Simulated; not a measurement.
**HfS2/HfS2 (1T bilayer): band edges against the vacuum level**

How far do hybrids and GW move each band edge of HfS2/HfS2 (1T bilayer) on an absolute scale?

Main program and level: unnamed code; density functionals and G0W0, plane waves, PAW, Coulomb interaction cut off across the vacuum.

## (1) The structure

The cell holds 6 atoms: 2 Hf and 4 S. Its edges and angles: a = 3.564 Å, b = 3.564 Å, c = 40.200 Å, α = 90.0°, β = 90.0°, γ = 120.0°. Regions: layer 1 (HfS2), 3 atoms (1 Hf and 2 S); layer 2 (HfS2), 3 atoms (1 Hf and 2 S). Vacuum lies along c.

The structure was relaxed with PBEsol-D3(BJ). In the band run's own cell and settings the largest force is 0.08 eV/Å. The runs that relaxed it are not among those shown. Spin-orbit coupling is left out unless a step names it. The Coulomb interaction is cut off across the vacuum.

## (2) PBEsol, 6×6×1 mesh

Levels along a band path, at the cheap level, show where the edges lie and whether the meshes to come will hold them.

This step: DFT, PBEsol, plane waves, PAW; PAW set soft_1.

The input, input.yaml:

```yaml
crystal:
  lattice:
    - [3.5640158242, 0.0, 0.0]
    - [-1.7820079121, 3.0865282433, 0.0]
    - [0.0, 0.0, 40.2]
  atoms:
    - { symbol: Hf, position: [0.0, 0.0, 0.4303632353] }
    - { symbol: S, position: [0.3333333333, 0.6666666667, 0.4665628858] }
    - { symbol: S, position: [0.6666666667, 0.3333333333, 0.3941438441] }
    - { symbol: Hf, position: [0.0, 0.0, 0.5696367647] }
    - { symbol: S, position: [0.3333333333, 0.6666666667, 0.6058561559] }
    - { symbol: S, position: [0.6666666667, 0.3333333333, 0.5334371142] }
  periodic: [true, true, false]
kpoints:
  mp_grid: { grid: [6, 6, 1] }
  band_path:
    path:
      - [0, 0, 0]
      - [0.5, 0, 0]
      - [0.3333333333333, 0.3333333333333, 0]
      - [0, 0, 0]
    npoints: 10
hamiltonian:
  xc: pbesol
  pseudopotentials: { kind: paw, paw: { folder: soft_1 }, xc_functional: pbe }
scf:
  occupations: { method: fermi_dirac, width: 0.02 }
  n_extra_bands: 6
output:
  eigenvalues: true
  forces: true
  stress: true
  write_density: true
  write_potential: true
  elf: true
  volumetric_format: npy
```

Command:

```console
$ dft run input.yaml --threads 8 --pin off --max-ram 17510MiB --backend cpu --events-out ev --progress --plain --runs-dir out
```

Numbers of over 12 decimals in the logs are rounded to 6 here.

The program printed:

```text
scf.n_extra_bands = 6 over 38 filled bands (N_el = 76.0): the run solves 44 bands
Engine: dft, aarch64-unknown-linux-gnu
Pseudopotentials: kind: paw
Pseudopotential: Hf, paw, valence charge 26, recommended cutoff 420 eV (normal), soft_1/Hf.paw
Pseudopotential: S, paw, valence charge 6, recommended cutoff 420 eV (normal), soft_1/S.paw
Functional definition: PBEsol
  exchange = pbesol_x
  correlation = pbesol_c
Crystal: 6 atoms, lattice volume = 442.218 Å³
Basis set: ecut = 420 eV, 8505 PW (Γ), exchange–correlation on 48×48×540 points (8 copies of the dense FFT grid, shifted against one another)
Bands: 44, of which v1, the nominal top of the filled ones, is band 38 counted from 1 (37 counted from 0)
Symmetry: 12 space group operations
Space group: P-3m1 (ITA 164), of the structure as read, at distance tolerance 7.6e-5 Å
k-points: 7 of 36
Non-local potential: Hf, projectors of the file, l = 0: 3, l = 1: 2, l = 2: 2, l = 3: 3
Non-local potential: S, projectors of the file, l = 0: 2, l = 1: 2, l = 2: 1
PAW form: soft (Blöchl's): semilocal exchange-correlation on the pseudo side does not see the compensation charge
PAW frozen core: Hf, regenerated for the run's functional, and the local potential with it (the file was generated under x = pbe(κ = 0.804, μ = 0.219515), c = pbe(β = 0.066725))
PAW frozen core: S, regenerated for the run's functional, and the local potential with it (the file was generated under x = pbe(κ = 0.804, μ = 0.219515), c = pbe(β = 0.066725))
PAW one-centre angular grid: Hf, 590 points (default); XC on 64 Gauss nodes
PAW one-centre angular grid: S, 110 points (default); XC on 64 Gauss nodes
Initial density: superposition of atomic densities (neutral atoms: chi_scale 0, normalization atom)
Initial wavefunctions: pseudopotential atomic-orbital guess
Functional: x = pbesol(κ = 0.804, μ = 0.123457), c = pbesol(β = 0.046)
SCF iter   1: F=—  HF=-34748.139561 eV  |F-HF|=—  |Δ(HF+E_count)|=         —  Δρ=2.72e-2  dr2=4.83e0  ethr=3.10e-3  ⟨swp⟩=15.6  Hψ=2164  notcnv=0
preconditioner: auto → Resta (q_TF=auto, 2.034 Å⁻¹)  ε∞=2.6  [insulator: Δε(μ)=1.751 eV  Ē_g=10.943 eV  σ=0.020 eV  W_gap=1.00  n_scr=26 (ndim 8)  ℏωp=13.7 eV  f_vac=0.701  D(μ)=0.00/eV (n_scr^D=0)  ε∞_Penn≈2.6  vacuum switching on, ρ_ref=8.7e-3 e/Å³]
SCF iter   2: F=—  HF=-34746.723349 eV  |F-HF|=—  |Δ(HF+E_count)|=    1.42e0  Δρ=1.06e-2  dr2=5.46e-1  ethr=3.10e-3  ⟨swp⟩=4.4  Hψ=786  notcnv=0  defer=13
SCF iter   3: F=—  HF=-34746.608054 eV  |F-HF|=—  |Δ(HF+E_count)|=   1.15e-1  Δρ=5.11e-3  dr2=1.04e-1  ethr=7.18e-4  ⟨swp⟩=3.4  Hψ=700  notcnv=0  defer=13
SCF iter   4: F=—  HF=-34746.597853 eV  |F-HF|=—  |Δ(HF+E_count)|=   1.02e-2  Δρ=2.16e-3  dr2=1.25e-2  ethr=1.37e-4  ⟨swp⟩=3.9  Hψ=664  notcnv=0  defer=13
SCF iter   5: F=—  HF=-34746.599143 eV  |F-HF|=—  |Δ(HF+E_count)|=   1.29e-3  Δρ=3.57e-4  dr2=9.91e-4  ethr=1.65e-5  ⟨swp⟩=3.1  Hψ=768  notcnv=0  defer=13
SCF iter   6: F=—  HF=-34746.598634 eV  |F-HF|=—  |Δ(HF+E_count)|=   5.09e-4  Δρ=1.60e-4  dr2=2.86e-4  ethr=1.30e-6  ⟨swp⟩=2.7  Hψ=705  notcnv=0  defer=13
SCF iter   7: F=—  HF=-34746.598650 eV  |F-HF|=—  |Δ(HF+E_count)|=   1.64e-5  Δρ=8.92e-5  dr2=1.88e-4  ethr=3.76e-7  ⟨swp⟩=3.0  Hψ=493  notcnv=0  defer=13
SCF iter   8: F=—  HF=-34746.598638 eV  |F-HF|=—  |Δ(HF+E_count)|=   1.24e-5  Δρ=3.61e-5  dr2=1.21e-5  ethr=2.47e-7  ⟨swp⟩=2.7  Hψ=416  notcnv=0  defer=13
SCF iter   9: F=—  HF=-34746.598711 eV  |F-HF|=—  |Δ(HF+E_count)|=   7.30e-5  Δρ=1.18e-5  dr2=7.14e-7  ethr=1.59e-8  ⟨swp⟩=2.9  Hψ=651  notcnv=0  defer=13
SCF iter  10: F=-34746.598711 eV  HF=-34746.598711 eV  |F-HF|=6.99e-8  |Δ(HF+E_count)|=   3.77e-7  Δρ=4.02e-6  dr2=7.18e-8  ethr=1.32e-10  ⟨swp⟩=29.9  Hψ=4113  notcnv=0
SCF 1 converged in 10 iterations: F = -34746.598711 eV  dr2 = 7.18e-8
[...]
NSCF: frozen V_eff on 31 k-points
SCF converged after 10 iterations
Free energy (F): -34746.598711 eV
Harris-Foulkes:  -34746.598711 eV  (|F-HF|=6.99e-8)
Internal energy: -34746.598711 eV  (E = F + TS)
E sigma→0 (E₀):  -34746.598711 eV
Fermi energy:    -5.750123 eV
--- Per-component energies (eV) ---
  E_band       = -1573.475385
  E_kinetic    = 1236.579361
  E_local      = -333506.561192  (includes V_loc(G=0)·N_el)
  E_nonlocal   = 274.830743
  E_hartree    = 165713.281482
  E_xc         = -881.248856
  E_vxc        = -839.516042  (∫ρ·V_xc dr)
  E_paw        = -17523.447582  (= ΣΔE_a)
  E_vpaw       = -165.283481  (= ΣTr[D̂ρ^β])
  E_aug_tail   = 0.000176  (compensation charges beyond the density's cutoff)
  E_ewald      = 149937.217246
  E_core_change = 2.749910  (= ΣΔE_core)
  E_smearing   = -0.000000  (= −TS)
  E_closure    = 0.000000  (closes the sum)
  Σ components = -34746.598711   (vs F -34746.598711, Δ=0.00e0)
--- Forces (eV/Å), atoms counted from 1 ---
  atom   1  Hf    -0.00000000     0.00000000    -0.07770150
  atom   2  S      0.00000000     0.00000000    -0.03494095
  atom   3  S      0.00000000    -0.00000000    -0.05364451
  atom   4  Hf    -0.00000000    -0.00000000     0.07770150
  atom   5  S     -0.00000000     0.00000000     0.05364451
  atom   6  S      0.00000000    -0.00000000     0.03494095
  max |Σ_I F_I| component: 2.08e-17 eV/Å
--- 2D stress c σ (N/m, compression-positive) ---
        2.315403       0.000000       0.000000
        0.000000       2.315403       0.000000
        0.000000       0.000000       0.000000
  P = ½ c Tr σ = 2.3154 N/m
--- Band table (eV; the first three rows and the last of 7) ---
  k-point 0: bands = [... 34 lower, -6.3245, -6.3245, -6.1958, -6.1958, -4.3171, -4.3171, -4.2762, -4.2762, ... 2 higher]
  k-point 1: bands = [... 34 lower, -7.1059, -6.9827, -6.8129, -6.4793, -4.4837, -4.4547, -3.4695, -3.4549, ... 2 higher]
  k-point 2: bands = [... 34 lower, -7.6127, -7.4485, -7.2475, -6.9923, -5.0817, -5.0084, -2.5289, -2.4502, ... 2 higher]
  k-point 6: bands = [... 34 lower, -8.4108, -8.1616, -8.1616, -7.9982, -3.5381, -3.4004, -2.8439, -2.8439, ... 2 higher]
```

It took 4.7 s on 8 threads of Arm Neoverse V1, shared host; peak memory 1.2 GiB; 34 s of CPU time.

In the SCF lines HF is the Harris–Foulkes energy and dr2 the Hartree energy of the density residual, in eV; the loop may stop once dr2 is under the threshold and the program's other checks hold. Hψ counts applications of the Hamiltonian.

This step gave:

```yaml
filled_bands: 38
gap: 0.8998 eV
valence_top_at: Γ
conduction_bottom_at: M
least_direct_gap: 1.878 eV
cell_height: 40.2 Å
thickness_between_outer_atoms: 8.511 Å
ionisation_potential_top_face: 6.196 eV
electron_affinity_top_face: 5.296 eV
```

The gap is indirect, with the least direct gap 0.98 eV higher.

Planar mean of the electrostatic potential energy against height above the sheet's middle:

```csv
height above the sheet's middle (Å),planar mean of the electrostatic potential energy (eV)
-8,-3.5e-4
-7,-0.00659
-6,-0.160
-5,-4.11
-4,-12.7
-3,-15.0
-2,-12.6
-1,-9.83
0,-1.14
1,-9.83
2,-12.6
3,-15.0
4,-12.7
5,-4.11
6,-0.160
7,-0.00659
8,-3.5e-4
```

## (3) HSE06, 6×6×1 mesh

The screened hybrid is the usual rung above semilocal functionals: a quarter of exact exchange, cut off beyond a few ångström.

This step: DFT, HSE06, plane waves, PAW; PAW set soft_1.

Changes to input.yaml since step 2:

```diff
@@ -17,12 +17,12 @@
     path:
-      - [0, 0, 0]
-      - [0.5, 0, 0]
-      - [0.3333333333333, 0.3333333333333, 0]
-      - [0, 0, 0]
-    npoints: 10
+      - [0.0, 0.0, 0.0]
+      - [0.5, 0.0, 0.0]
+      - [0.3333333333, 0.3333333333, 0.0]
+      - [0.3, 0.0, 0.0]
+    npoints: 1
 hamiltonian:
-  xc: pbesol
-  pseudopotentials: { kind: paw, paw: { folder: soft_1 }, xc_functional: pbe }
+  xc: hse06
+  pseudopotentials: { kind: paw, paw: { folder: soft_1 } }
 scf:
-  occupations: { method: fermi_dirac, width: 0.02 }
+  occupations: { method: fixed }
   n_extra_bands: 6
@@ -30,7 +30 @@
   eigenvalues: true
-  forces: true
-  stress: true
-  write_density: true
-  write_potential: true
-  elf: true
-  volumetric_format: npy
```

The program printed:

```text
[...]
davidson cushion auto → on  (no smearing: the cushion is to keep the highest requested band from converging to the state above it; pin scf.eigensolver.cushion to override)
Crystal: 6 atoms, lattice volume = 442.218 Å³
Basis set: ecut = 420 eV, 8505 PW (Γ)
Bands: 44, of which v1, the nominal top of the filled ones, is band 38 counted from 1 (37 counted from 0)
[... 1 set-up line left out ...]
[...]
k-points: 7 of 36
[...]
iter 1 solved again at ethr=7.25e-3 eV; its pass at ethr=1.00e-1 eV (dr2=5.51e0 eV) is discarded
[...]
SCF iter   9: F=-35061.861939 eV  HF=-35061.861961 eV  |F-HF|=2.17e-5  |Δ(HF+E_count)|=   6.56e-5  Δρ=4.43e-5  dr2=1.84e-5  ethr=4.04e-7  ⟨swp⟩=3.0  Hψ=720  notcnv=0
SCF 1 stopped early in 9 iterations: F = -35061.861939 eV  dr2 = 1.84e-5
[...]
NSCF: frozen V_eff on 4 k-points
hybrid SCF converged: 2 outer / 14 inner (+9 warm-up), last move |dexx| = 3.59e-6 eV, tail = 1.48e-7 eV
Stability not checked: this state was not tested for a lower state beside it, because the functional holds exact exchange (a hybrid, or Hartree-Fock), whose exchange loop this test does not read (fock_operator; see scf.lower_state_search)
Free energy (F): -35065.176821 eV
Frozen-core exchange: fock
[...]
Internal energy: -35065.176821 eV  (E = F + TS)
E sigma→0 (E₀):  -35065.176821 eV
Fermi energy:    -6.839422 eV
[...]
--- Band table (eV; the first three rows and the last of 7) ---
  k-point 0: bands = [... 34 lower, -6.9745, -6.9745, -6.8394, -6.8394, -3.9284, -3.9284, -3.8843, -3.8843, ... 2 higher]
  k-point 1: bands = [... 34 lower, -7.8034, -7.6434, -7.4606, -7.1241, -4.1350, -4.0953, -3.0415, -3.0189, ... 2 higher]
  k-point 2: bands = [... 34 lower, -8.3506, -8.2029, -7.9871, -7.6952, -4.7823, -4.7217, -1.9790, -1.8895, ... 2 higher]
  k-point 6: bands = [... 34 lower, -9.2537, -8.9821, -8.9821, -8.8536, -3.0795, -2.9145, -2.3425, -2.3425, ... 2 higher]
  the weakly bound empty levels are not read free of the cell's end (exact_exchange)
```

Elapsed: 91 s, on 8 threads; peak memory 7 GiB; 11 min of CPU time.

Numbers from this step:

```yaml
gap: 1.807 eV
valence_top_at: Γ
conduction_bottom_at: M
least_direct_gap: 2.880 eV
cell_height: 40.2 Å
thickness_between_outer_atoms: 8.511 Å
ionisation_potential_top_face: 6.839 eV
electron_affinity_top_face: 5.032 eV
exact_exchange_fraction: 0.25
```

The gap stands +0.91 eV against PBEsol.

## (4) G0W0@PBEsol, 301 bands, 6×6×1 mesh

G0W0 replaces the xc potential by the self-energy, built once from these orbitals. Only a window of levels is corrected, while the sums run over the empty bands that the input names. This step takes PAW set soft_1 files.

This step: G0W0 on PBEsol, plane waves, PAW; PAW set soft_1.

Changes to input.yaml since step 3:

```diff
@@ -15,16 +15,12 @@
   mp_grid: { grid: [6, 6, 1] }
-  band_path:
-    path:
-      - [0.0, 0.0, 0.0]
-      - [0.5, 0.0, 0.0]
-      - [0.3333333333, 0.3333333333, 0.0]
-      - [0.3, 0.0, 0.0]
-    npoints: 1
 hamiltonian:
-  xc: hse06
-  pseudopotentials: { kind: paw, paw: { folder: soft_1 } }
+  xc: pbesol
+  pseudopotentials: { kind: paw, paw: { folder: soft_1 }, xc_functional: pbe }
 scf:
   occupations: { method: fixed }
-  n_extra_bands: 6
-output:
-  eigenvalues: true
+gw:
+  n_empty_bands: 263
+  ecut_chi: 41
+  qp_bands: [v2, c2]
+  qp_kpoints: band_edges
+  screening: { model: contour_deformation }
```

The program printed:

```text
[...]
Crystal: 6 atoms, lattice volume = 442.218 Å³
Basis set: ecut = 420 eV, 8505 PW (Γ)
Bands: 46, of which v1, the nominal top of the filled ones, is band 38 counted from 1 (37 counted from 0)
[... 1 set-up line left out ...]
[...]
k-points: 7 of 36
[...]
1    40     -4.4543   -10.5865    -4.0532   -15.5571  0.7422    -3.5047    -3.5369  root
[...]
3    37     -7.3002   -18.1505     2.5175   -15.4360  0.7231    -7.4986    -7.4972  root
     3    38     -7.2236   -18.7458     2.5507   -15.9939  0.7308    -7.4260    -7.4247  root
     3    39     -5.2956   -10.3783    -3.5129   -14.7027  0.7477    -4.4627    -4.4842  root
     3    40     -5.2116   -10.5367    -3.4652   -14.8225  0.7467    -4.3684    -4.3910  root
[key lines of the parts left out:]
SCF converged after 11 iterations
Free energy (F): -34746.598816 eV
Fermi energy:    -6.195418 eV
```

Run time: 65 s. Hardware: 8 threads; peak memory 3.2 GiB.

Numbers from this step:

| Quantity | Value |
| --- | --- |
| bands summed | 301 |
| plane waves in the screening matrix | 239 |
| G0W0 gap on the mesh | 1.805 eV |
| k of the valence top | 0, 0, 0 |
| k of the conduction bottom | 0, -0.5, 0 |
| starting gap on the mesh | 0.8998 eV |
| least direct G0W0 gap on the computed points | 2.912 eV |

The gap on the mesh goes from 0.90 eV to 1.81 eV, a correction of +0.91 eV. Between the two edge states, bare exchange in place of the xc potential would open the gap by 6.52 eV, and correlation takes back 5.61 eV.

## (5) G0W0@PBEsol, 690 bands, 6×6×1 mesh

Bands and screening cutoff are moved together, since each hides the error of the other.

Changes to input.yaml since step 4:

```diff
@@ -20,5 +20,6 @@
   occupations: { method: fixed }
+  convergence: { dr2_threshold: 1.0e-10 }
 gw:
-  n_empty_bands: 263
-  ecut_chi: 41
+  n_empty_bands: 652
+  ecut_chi: 75.0
   qp_bands: [v2, c2]
```

The program printed:

```text
[...]
Crystal: 6 atoms, lattice volume = 442.218 Å³
Basis set: ecut = 420 eV, 8505 PW (Γ)
Bands: 46, of which v1, the nominal top of the filled ones, is band 38 counted from 1 (37 counted from 0)
[... 1 set-up line left out ...]
[...]
k-points: 7 of 36
[...]
1    40     -4.4541   -10.5865    -4.2908   -15.5571  0.7364    -3.7579    -3.7744  root
[...]
3    37     -7.3001   -18.1505     2.2638   -15.4360  0.7148    -7.7584    -7.7507  root
     3    38     -7.2234   -18.7458     2.2779   -15.9939  0.7232    -7.7047    -7.6973  root
     3    39     -5.2955   -10.3783    -3.7338   -14.7027  0.7420    -4.6947    -4.7050  root
     3    40     -5.2115   -10.5368    -3.6919   -14.8225  0.7407    -4.6070    -4.6176  root
[key lines of the parts left out:]
SCF converged after 14 iterations
Free energy (F): -34746.598816 eV
Fermi energy:    -6.195290 eV
```

The job ended after 5.1 min (8 threads; peak memory 8.6 GiB).

Numbers from this step:

```yaml
bands_summed: 690
plane_waves_in_the_screening_matrix: 711
g0w0_gap_on_the_mesh: 1.886 eV
k_of_the_valence_top: 0, 0, 0
k_of_the_conduction_bottom: 0, -0.5, 0
starting_gap_on_the_mesh: 0.8998 eV
least_direct_g0w0_gap_on_the_computed_points: 2.953 eV
```

Against the run with 6×6×1 mesh, 263 empty bands, screening to 41 eV, PAW set soft_1 files, the gap moves by +0.08 eV.

## (6) Edges on one scale

Energies in eV below the vacuum level of the top face. Times are wall times on 8 threads of Arm Neoverse V1, shared host, good to a factor of about two.

```csv
level,mesh,ionisation potential,electron affinity,difference,time
PBEsol,6×6×1,6.20,5.30,0.90,4.7 s
HSE06,6×6×1,6.84,5.03,1.81,91 s
"G0W0@PBEsol, 301 bands",6×6×1,6.29,4.48,1.81,65 s
"G0W0@PBEsol, 690 bands",6×6×1,6.59,4.70,1.89,5.1 min
```

## (7) Results

```
PBEsol                                           : IP 6.20 eV, EA 5.30 eV
HSE06                                            : IP 6.84 eV, EA 5.03 eV
G0W0@PBEsol, 690 bands (short of the band limit) : IP 6.59 eV, EA 4.70 eV
estimated G0W0 limit                             : IP 6.82 eV, EA 4.88 eV
known limits                                     : not at the basis limit; coarse mesh for a sheet; no spin-orbit coupling
```

From 301 to 690 bands the ionisation potential grows by +0.30 eV while the gap changes by +0.08 eV. A line in one over the bands estimates limits of 6.82 eV and 4.88 eV. Against PBEsol, G0W0 at that limit moves the valence edge by −0.63 eV and the conduction edge by +0.42 eV. Absolute G0W0 levels, the valence edge above all, usually converge more slowly with bands than the gap, and all values hold for this one mesh. The mesh in the plane is coarse for a sheet; gap and any exciton binding can still move on denser ones. The many-body steps are scalar-relativistic: spin-orbit coupling is not in them.

[Paths, hosts, dates, memory and timing lines, banners, echoed tables and standing remarks are left out of the program output.]

[Logs are printed without paths, hosts, clocks, repeated set-up lines and the standing remarks that a program may print on its own settings, such as how far it seeks lower states.]

[Runs of the session that timed out or met a known fault of the program may be left out.]

[Cells called generated may have been cut or substituted from an entry of the Crystallography Open Database or the Materials Project.]

[Hosts, paths, dates, database ids (printed as entryN), source tags and the programs' standing remarks are cut or masked in the printed files.]
